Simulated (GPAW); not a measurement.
## Y L₃ ELNES/XANES of YSi2 (P6/mmm) from DFT

Aim: the near-edge shape at the Y L₃ edge of YSi2 (P6/mmm), and what the core hole does to it.

Method: X-ray absorption from dipole matrix elements to empty bands, plane-wave PAW LDA, in GPAW 26.7.0.

**1. The structure**

Symmetry: P6/mmm, No. 191, hexagonal system. The conventional cell has a = 3.850 Å, b = 3.850 Å, c = 4.140 Å, α = 90.00°, β = 90.00°, γ = 120.00°. Y has 12 Si at 3.04 Å nearest. Nearest to Si lie 3 Si at 2.22 Å and 6 Y at 3.04 Å. Farther neighbours are not listed.

As a file:

```
Y Si
1.0
     3.85000    0.00000    0.00000
    -1.92500    3.33420    0.00000
     0.00000    0.00000    4.14000
Y Si
1 2
Direct
  0.00000 0.00000 0.00000
  0.66667 0.33333 0.50000
  0.33333 0.66667 0.50000
```

**2. The field without a hole**

The ground state comes first: it tells whether the system has a gap, which decides how the excited electron is treated.

scf.py reads:

```python
import numpy as np
from ase import Atoms
from ase.parallel import parprint, paropen
from gpaw import GPAW, PW, FermiDirac, Mixer, MixerDif, setup_paths
from gpaw.test import gen
setup_paths.insert(0, '.')
gen('Y', name='nch2p', xcname='LDA', corehole=(2, 1, 0), write_xml=True)
from gpaw.mpi import world
world.barrier()

atoms = Atoms('YSi2',
    cell=[[3.85, 0, 0],
     [-1.925, 3.3341978, 0],
     [0, 0, 4.14]],
    scaled_positions=[[0, 0, 0],
     [0.66666667, 0.33333333, 0.5],
     [0.33333333, 0.66666667, 0.5]],
    pbc=True)
atoms.calc = calc = GPAW(legacy_gpaw=True, mode=PW(430, force_complex_dtype=True), xc='LDA', setups={0: 'nch2p'},
    kpts={'size': (7, 7, 6), 'gamma': True}, occupations=FermiDirac(0.05),
    charge=0, mixer=Mixer(0.1, 5, 50), maxiter=150,
    convergence={'density': 0.0001, 'eigenstates': 1e-6}, txt='scf.txt')
energy = atoms.get_potential_energy() + calc.get_reference_energy()
ef = calc.get_fermi_level()
out = dict(energy=energy, fermi=ef, forces=atoms.get_forces().tolist())
parprint(f'all-electron energy {energy:.4f} eV, Fermi level {ef:.4f} eV')
ev = np.array([[calc.get_eigenvalues(k, s) for k in range(len(calc.get_ibz_k_points()))] for s in range(calc.get_number_of_spins())])
out['homo'], out['lumo'], out['counts'] = ev[ev < ef].max(), ev[ev > ef].min(), sorted(set((ev < ef).sum((0, 2)).tolist()))
out['filled'] = (ev[:, 0] < ef).sum(1).tolist()
import json
with paropen('out.json', 'w') as f:
    json.dump(out, f)
```

On the command line:

```bash
$ OMP_NUM_THREADS=1 mpirun -n 4 gpaw python scf.py
```

Numbers of over 12 decimals in the logs are rounded to 6 here.

Output:

```text
Input parameters:
  convergence: {density: 0.0001,
                eigenstates: 1e-06}
  kpts: {gamma: True,
         size: (7, 7, 6)}
  maxiter: 150
  mixer: {backend: pulay,
          beta: 0.1,
          method: separate,
          nmaxold: 5,
          weight: 50}
  mode: {ecut: 430.0,
         force_complex_dtype: True,
         name: pw}
  occupations: {fixmagmom: False,
                name: fermi-dirac,
                width: 0.05}
  setups: {0: nch2p}

Initialize ...

[... PAW data sets ...]

Reference energy: -107705.312789  # eV

Spin-paired calculation

[... convergence settings ...]
Symmetries present (total): 8
  [... symmetry matrices ...]

294 k-points: 7 x 7 x 6 Monkhorst-Pack grid + [0.000000,0.000000,1/12]
64 k-points in the irreducible part of the Brillouin zone
       k-points in crystal coordinates                weights
   0:     0.00000000    0.00000000    0.00000000          1/294
   1:     0.00000000    0.00000000    0.16666667          2/294
   2:     0.00000000    0.00000000    0.33333333          2/294
   3:     0.00000000    0.00000000    0.50000000          1/294
   4:     0.00000000    0.14285714    0.00000000          2/294
   5:     0.00000000    0.14285714    0.16666667          4/294
   6:     0.00000000    0.14285714    0.33333333          4/294
   7:     0.00000000    0.14285714    0.50000000          2/294
   8:     0.00000000    0.28571429    0.00000000          2/294
   9:     0.00000000    0.28571429    0.16666667          4/294
          ...
  63:     0.42857143    0.42857143    0.50000000          4/294

Wave functions: Plane wave expansion
  Cutoff energy: 430.000 eV
  Number of coefficients (min, max): 1056, 1105
  Pulay-stress correction: 0.000000 eV/Ang^3 (de/decut=0.000000)
  Using FFTW library
  Wavefunction extrapolation:
    Improved wavefunction reuse through dual PAW basis

Occupation numbers: Fermi-Dirac:
  width: 0.0500  # eV

Eigensolver
   Davidson(niter=2)

Densities:
  Coarse grid: 20*20*20 grid
  Fine grid: 40*40*40 grid
  Total Charge: 0.000000

Density mixing:
  Method: separate
  Backend: pulay
  Linear mixing parameter: 0.1
  old densities: 5
  Width of damping distribution: 1.1
  Damping of long wavelength oscillations: 50

[... Hamiltonian set-up ...]
Number of atoms: 3
Number of atomic orbitals: 21
Number of bands in calculation: 16
Number of valence electrons: 19
Bands to converge: occupied

... initialized

Initializing position-dependent things.

Density initialized from atomic densities
Creating initial wave functions:
  16 bands from LCAO basis set

         Si  Si

       Y

Atomic positions and initial magnetic moments

Positions:
   0 Y      0.000000    0.000000    0.000000    ( 0.0000,  0.0000,  0.0000)
   1 Si     1.925000    1.111399    2.070000    ( 0.0000,  0.0000,  0.0000)
   2 Si    -0.000000    2.222799    2.070000    ( 0.0000,  0.0000,  0.0000)

Unit cell:
           periodic     x           y           z      points  spacing
  1. axis:    yes    3.850000    0.000000    0.000000    20     0.1667
  2. axis:    yes   -1.925000    3.334198    0.000000    20     0.1667
  3. axis:    yes    0.000000    0.000000    4.140000    20     0.2070

  Lengths:   3.850000   3.850000   4.140000
  Angles:   90.000000  90.000000 120.000000

Effective grid spacing dv^(1/3) = 0.1880

iter:   1   -19.003854
iter:   2   -18.917864   -1.33  -1.20
iter:   3   -18.780887   -1.53  -1.26
iter:   4   -18.839695   -2.17  -1.51
iter:   5   -18.799297   -1.91  -1.44
iter:   6   -18.800382   -2.81  -2.37
iter:   7   -18.798972c  -3.53  -2.64
iter:   8   -18.798784c  -4.66  -2.92
iter:   9   -18.798827c  -4.96  -3.36
iter:  10   -18.798768c  -5.34  -3.38
iter:  11   -18.798769c  -6.82c -4.28c

Converged after 11 iterations.

Dipole moment: (0.000000, -0.000000, -0.000000) |e|*Ang

Energy contributions relative to reference atoms: (reference = -107705.312789)

Kinetic:        +25.422107
Potential:      -18.457573
External:        +0.000000
XC:             -25.525637
Entropy (-ST):   -0.012340
Local:           -0.231497
SIC:             +0.000000
--------------------------
Free energy:    -18.804939
Extrapolated:   -18.798769

Showing only first 2 kpts
 Kpt  Band  Eigenvalues  Occupancy
  0     7      6.21054    2.00000
  0     8      7.32762    2.00000
  0     9      9.30190    1.93004
  0    10     10.50878    0.00000

  1     7      6.09873    2.00000
  1     8      8.65567    2.00000
  1     9      9.47620    0.91590
  1    10      9.55734    0.28581

Fermi level: 9.46777

No gap
No difference between direct/indirect transitions

Forces in eV/Ang:
  0 Y     0.00000    0.00000    0.00000
  1 Si    0.00000   -0.00001    0.00000
  2 Si    0.00000    0.00001    0.00000
Scalar-relativistic atomic LDA calculation for Y (Yttrium, Z=39)
Core hole in 2p state (2p occupation: 6.0)
750 radial gridpoints.
|------------------------------------------------|
|------------------------------------------------|
[... the atom generator's iteration count ...]

Energy contributions:
-------------------------
Kinetic:    +3468.645094
XC:          -105.479064
Potential:  -6743.658531
-------------------------
Total:      -3380.492502

state      eigenvalue         ekin         rmax
-----------------------------------------------
1s^2.0 :  -618.543443   785.386613        0.025
2s^2.0 :   -84.799187   156.853497        0.141
2p^6.0 :   -75.594584   151.889632        0.113
3s^2.0 :   -13.512336    39.809453        0.422
3p^6.0 :   -10.520490    36.681922        0.416
3d^10.0:    -5.564517    31.548104        0.361
4s^2.0 :    -1.763072     8.054635        1.128
4p^6.0 :    -1.027192     6.241997        1.244
4d^1.0 :    -0.097195     2.169838        1.804
5s^2.0 :    -0.155371     0.952255        3.320
5p^0.0 :    -0.054980     0.500247        4.410
-----------------------------------------------
(units: Bohr and Hartree)

Generating PAW setup
Kinetic energy of the core from tauc = 3468.026130082191
Cutoffs:
rc(s)=2.510
rc(p)=2.490
rc(d)=2.430
rc(vbar)=2.450
rc(comp)=2.410
rc(nct)=2.510

Kinetic energy of the core states: 3411.009492
Charge: 0.0
Core electrons: 28.0
Valence electrons: 11.0
Pseudo-core charge: 0.003786
Shape function alpha=1.722
Pseudo-electron charge 7.472037
state    eigenvalue         norm
--------------------------------
4s(2) :    -1.763072     0.685202
5s(2) :    -0.155371     0.971849
4p(6) :    -1.027192     0.548140
5p(0) :    -0.054980     0.976393
4d(1) :    -0.097195     0.865310
*d    :     0.902805
--------------------------------

Diagonalizing with gridspacing h=0.050

state   all-electron     PAW
-------------------------------
4s:      -1.763072    -1.763529
4p:      -1.027192    -1.027856
4d:      -0.097195    -0.097523
*f:                    0.059866
-------------------------------
all-electron energy -107724.1116 eV, Fermi level 9.4678 eV
```

Run time: 7.3 s. Hardware: 4 MPI ranks of Intel Xeon Platinum 8488C (Sapphire Rapids), shared host; peak memory 0.18 GiB; 28 s of CPU time.

The mesh shows no gap, so the system is treated as a metal and the core electron is put at the Fermi level (neutral cell).

**3. Spectrum without a core hole, Y atom 1**

Without a hole the spectrum is the empty density of states of the right symmetry on the absorber, weighted by matrix elements. It needs only the small cell and serves as the baseline. The data set with a hole of occupation 0 only carries the core orbital.

The absorber has 12 Si at 3.04 Å (12-fold, site symmetry 6/mmm).

xas.py reads:

```python
import numpy as np
from ase import Atoms
from ase.parallel import parprint, paropen
from gpaw import GPAW, PW, FermiDirac, Mixer, MixerDif, setup_paths
from gpaw.test import gen
setup_paths.insert(0, '.')
gen('Y', name='nch2p', xcname='LDA', corehole=(2, 1, 0), write_xml=True)
from gpaw.mpi import world
world.barrier()

atoms = Atoms('YSi2',
    cell=[[3.85, 0, 0],
     [-1.925, 3.3341978, 0],
     [0, 0, 4.14]],
    scaled_positions=[[0, 0, 0],
     [0.66666667, 0.33333333, 0.5],
     [0.33333333, 0.66666667, 0.5]],
    pbc=True)
atoms.calc = calc = GPAW(legacy_gpaw=True, mode=PW(430, force_complex_dtype=True), xc='LDA', setups={0: 'nch2p'},
    kpts={'size': (10, 10, 8), 'gamma': True}, occupations=FermiDirac(0.1),
    charge=0, mixer=Mixer(0.1, 5, 50), maxiter=150,
    convergence={'density': 0.0001, 'eigenstates': 1e-6}, txt='scf.txt')
energy = atoms.get_potential_energy() + calc.get_reference_energy()
ef = calc.get_fermi_level()
out = dict(energy=energy, fermi=ef, forces=atoms.get_forces().tolist())
parprint(f'all-electron energy {energy:.4f} eV, Fermi level {ef:.4f} eV')
ev = np.array([[calc.get_eigenvalues(k, s) for k in range(len(calc.get_ibz_k_points()))] for s in range(calc.get_number_of_spins())])
out['homo'], out['lumo'], out['counts'] = ev[ev < ef].max(), ev[ev > ef].min(), sorted(set((ev < ef).sum((0, 2)).tolist()))
out['filled'] = (ev[:, 0] < ef).sum(1).tolist()

from ase.units import Ha
from gpaw.xas import dipole_matrix_elements
nb = int(calc.get_number_of_electrons() / 2) + 40
top = nb
nscf = calc.fixed_density(kpts={'size': (8, 8, 6), 'gamma': True},
    convergence={'eigenstates': 1.0}, txt='nscf.txt')
nscf.diagonalize_full_hamiltonian(nbands=nb)
cell = atoms.cell.array
ops = [cell.T @ U.T @ np.linalg.inv(cell.T) for U in nscf.wfs.kd.symmetry.op_scc]
E = np.arange(-25, 34, 0.1)
fwhm = np.interp(E, [4, 25], [1.5, 3.5])
Y, X, zero, highest = 0, 0, 1e9, 1e9
for spin in range(nscf.get_number_of_spins()):
    wfs = nscf.wfs
    mine = wfs.bd.get_slice()  # this rank's bands
    A = dipole_matrix_elements(wfs.setups[0])
    eps = np.zeros((wfs.kd.nibzkpts, nb))
    d = np.zeros((3, A.shape[1], wfs.kd.nibzkpts, nb), complex)
    for kpt in wfs.kpt_u:
        if kpt.s == spin and 0 in kpt.P_ani:
            eps[kpt.k, mine] = kpt.eps_n * Ha
            d[:, :, kpt.k, mine] = (kpt.weight * wfs.nspins / 2) ** 0.5 * np.inner(A, kpt.P_ani[0])
    world.sum(eps)
    world.sum(d)
    T = np.einsum('amkn,bmkn->abkn', d, d.conj()).real
    T = sum(np.einsum('ai,ijkn,bj->abkn', R, T, R) for R in ops) / len(ops)
    empty = eps > ef
    zero, highest = min(zero, eps[empty].min()), min(highest, eps[:, top - 1].min())
    lines = [(eps, T, empty)] if spin == 0 else lines + [(eps, T, empty)]
for eps, T, empty in lines:
    f = np.einsum('aakn->akn', T).reshape(3, -1)
    x = eps.ravel() - zero
    w = np.interp(x, E, fwhm) / 2.35482
    g = np.exp(-0.5 * ((E[:, None] - x) / w) ** 2) / (w * (2 * np.pi) ** 0.5)
    Y = Y + (f * empty.ravel()) @ g.T
    X = X + (f * ~empty.ravel()) @ g.T
out.update(E=E.round(2).tolist(), xas=Y.tolist(), xes=X.tolist(), zero=zero, valid=highest - zero, nk=len(eps), nb=nb)
for i in range(0, len(E), 10):
    parprint(f'{E[i]:7.2f}', *(f'{v:10.3e}' for v in Y[:, i]))
import json
with paropen('out.json', 'w') as f:
    json.dump(out, f)
```

On the command line:

```bash
$ OMP_NUM_THREADS=1 mpirun -n 4 gpaw python xas.py
```

Output:

```text
Input parameters:
  convergence: {density: 0.0001,
                eigenstates: 1e-06}
  kpts: {gamma: True,
         size: (10, 10, 8)}
  maxiter: 150
  mixer: {backend: pulay,
          beta: 0.1,
          method: separate,
          nmaxold: 5,
          weight: 50}
  mode: {ecut: 430.0,
         force_complex_dtype: True,
         name: pw}
  occupations: {fixmagmom: False,
                name: fermi-dirac,
[...]
*d    :     0.902805
--------------------------------

Diagonalizing with gridspacing h=0.050

state   all-electron     PAW
-------------------------------
4s:      -1.763072    -1.763529
4p:      -1.027192    -1.027856
4d:      -0.097195    -0.097523
*f:                    0.059866
-------------------------------
all-electron energy -107724.0991 eV, Fermi level 9.3245 eV
[...]
32.00  1.901e-05  1.901e-05  1.934e-05
  33.00  1.774e-05  1.774e-05  1.828e-05
[key lines of the parts left out:]
Converged after 11 iterations.
Dipole moment: (0.000000, -0.000000, -0.000000) |e|*Ang
Free energy:    -18.814500
Fermi level: 9.32447
```

Elapsed: 67 s, on 4 MPI ranks; peak memory 0.34 GiB.

The Y L₃ spectrum, Y atom 1, no core hole (energy from the lowest empty level; intensity scaled to a mean of 1 over the first 20 eV; polarised curves are means over the symmetry-equivalent atoms):

```
E (eV)  isotropic  ε ⊥ c  ε ∥ c
  -2.0       0.00   0.00   0.00
  -1.0       0.03   0.03   0.03
   0.0       0.25   0.24   0.26
   1.0       0.71   0.72   0.69
   2.0       1.38   1.37   1.41
   3.0       1.99   2.00   1.97
   4.0       2.46   2.52   2.34
   5.0       1.79   1.78   1.81
   6.0       1.37   1.35   1.40
   7.0       1.24   1.22   1.27
   8.0       1.13   1.12   1.16
   9.0       0.92   0.91   0.95
  10.0       0.78   0.75   0.84
  11.0       0.66   0.64   0.70
  12.0       0.63   0.64   0.60
  13.0       0.66   0.69   0.60
  14.0       0.62   0.63   0.60
  15.0       0.55   0.55   0.56
  16.0       0.55   0.56   0.55
  17.0       0.63   0.66   0.58
  18.0       0.70   0.72   0.65
  19.0       0.66   0.67   0.64
  20.0       0.56   0.56   0.56
  21.0       0.47   0.46   0.47
  22.0       0.42   0.41   0.43
  23.0       0.40   0.40   0.42
  24.0       0.41   0.41   0.42
  25.0       0.46   0.46   0.47
  26.0       0.56   0.56   0.57
  27.0       0.69   0.68   0.73
  28.0       0.81   0.79   0.86
  29.0       0.89   0.87   0.92
  30.0       0.92   0.92   0.93
  31.0       0.93   0.93   0.93
  32.0       0.91   0.90   0.92
```

Main maxima below 30 eV (height): 4.0 eV (2.46) and 18.2 eV (0.70). At an L edge the dipole rule selects empty d (and weakly s) states on the absorber, and the strong line at the onset measures the empty part of its d band.

The same matrix elements for filled bands give the Y L₃ emission of Y atom 1 (ground-state approximation; energy from the lowest empty level, largest value 1):

```
E (eV)  emission
-24.00      0.00
-23.25      0.00
-22.50      0.00
-21.75      0.00
-21.00      0.00
-20.25      0.00
-19.50      0.00
-18.75      0.00
-18.00      0.00
-17.25      0.00
-16.50      0.00
-15.75      0.00
-15.00      0.00
-14.25      0.00
-13.50      0.00
-12.75      0.01
-12.00      0.02
-11.25      0.03
-10.50      0.04
 -9.75      0.03
 -9.00      0.04
 -8.25      0.05
 -7.50      0.05
 -6.75      0.06
 -6.00      0.12
 -5.25      0.21
 -4.50      0.32
 -3.75      0.50
 -3.00      0.73
 -2.25      0.90
 -1.50      1.00
 -0.75      0.92
  0.00      0.61
  0.75      0.18
  1.50      0.02
  2.25      0.00
  3.00      0.00
```

Emission maxima: -1.4 eV (1.00).

**4. Supercell without a hole, the energy reference**

The photon energy needs a difference of total energies, so the cell and mesh of the coming hole run are first run without a hole.

Changes to scf.py since step 2:

```diff
@@ -10,12 +10,18 @@
 
-atoms = Atoms('YSi2',
-    cell=[[3.85, 0, 0],
-     [-1.925, 3.3341978, 0],
-     [0, 0, 4.14]],
+atoms = Atoms('Y3Si6',
+    cell=[[-3.85, 0, -4.14],
+     [1.925, 3.3341978, -4.14],
+     [1.925, -3.3341978, -4.14]],
     scaled_positions=[[0, 0, 0],
-     [0.66666667, 0.33333333, 0.5],
-     [0.33333333, 0.66666667, 0.5]],
+     [0.33333333, 0.33333333, 0.33333333],
+     [0.66666667, 0.66666667, 0.66666667],
+     [0.5, 0.16666667, 0.83333333],
+     [0.83333333, 0.5, 0.16666667],
+     [0.16666667, 0.83333333, 0.5],
+     [0.83333333, 0.16666667, 0.5],
+     [0.16666667, 0.5, 0.83333333],
+     [0.5, 0.83333333, 0.16666667]],
     pbc=True)
 atoms.calc = calc = GPAW(legacy_gpaw=True, mode=PW(430, force_complex_dtype=True), xc='LDA', setups={0: 'nch2p'},
-    kpts={'size': (7, 7, 6), 'gamma': True}, occupations=FermiDirac(0.05),
+    kpts={'size': (5, 5, 5), 'gamma': True}, occupations=FermiDirac(0.1),
     charge=0, mixer=Mixer(0.1, 5, 50), maxiter=150,
```

On the command line:

```bash
$ OMP_NUM_THREADS=1 mpirun -n 4 gpaw python scf.py
```

Output:

```text
Input parameters:
  convergence: {density: 0.0001,
                eigenstates: 1e-06}
  kpts: {gamma: True,
         size: (5, 5, 5)}
  maxiter: 150
  mixer: {backend: pulay,
          beta: 0.1,
          method: separate,
          nmaxold: 5,
          weight: 50}
  mode: {ecut: 430.0,
         force_complex_dtype: True,
         name: pw}
  occupations: {fixmagmom: False,
                name: fermi-dirac,
[...]
5s(2) :    -0.155371     0.971849
4p(6) :    -1.027192     0.548140
5p(0) :    -0.054980     0.976393
4d(1) :    -0.097195     0.865310
*d    :     0.902805
--------------------------------

Diagonalizing with gridspacing h=0.050

state   all-electron     PAW
-------------------------------
4s:      -1.763072    -1.763529
4p:      -1.027192    -1.027856
4d:      -0.097195    -0.097523
*f:                    0.059866
-------------------------------
all-electron energy -323172.3472 eV, Fermi level 9.3159 eV
[key lines of the parts left out:]
Converged after 12 iterations.
Dipole moment: (0.000000, 0.000000, 0.000000) |e|*Ang
Free energy:    -56.477252
Fermi level: 9.31586
```

Wall time 25 s (4 MPI ranks); peak memory 0.25 GiB.

Reference energy: -323172.347 eV with the cores included.

[end of part 1 of 3]

[Banner, clock and machine lines of the logs are left out without a mark of their own.]

[Logs are printed without paths, hosts, clocks, repeated set-up lines and the standing remarks that a program may print on its own settings, such as how far it seeks lower states.]

[Hosts, paths, dates, database ids (printed as entryN), source tags and the programs' standing remarks are cut or masked in the printed files.]

[Lists of maxima count a maximum above −3 eV only where it reaches 4 % of the highest in the window and stands out from its surroundings by 2 % of it (1.5 % where it reaches 55 %); shoulders and weaker maxima are passed over, and of the rest the first, up to two pre-edge ones and the few strongest are named.]
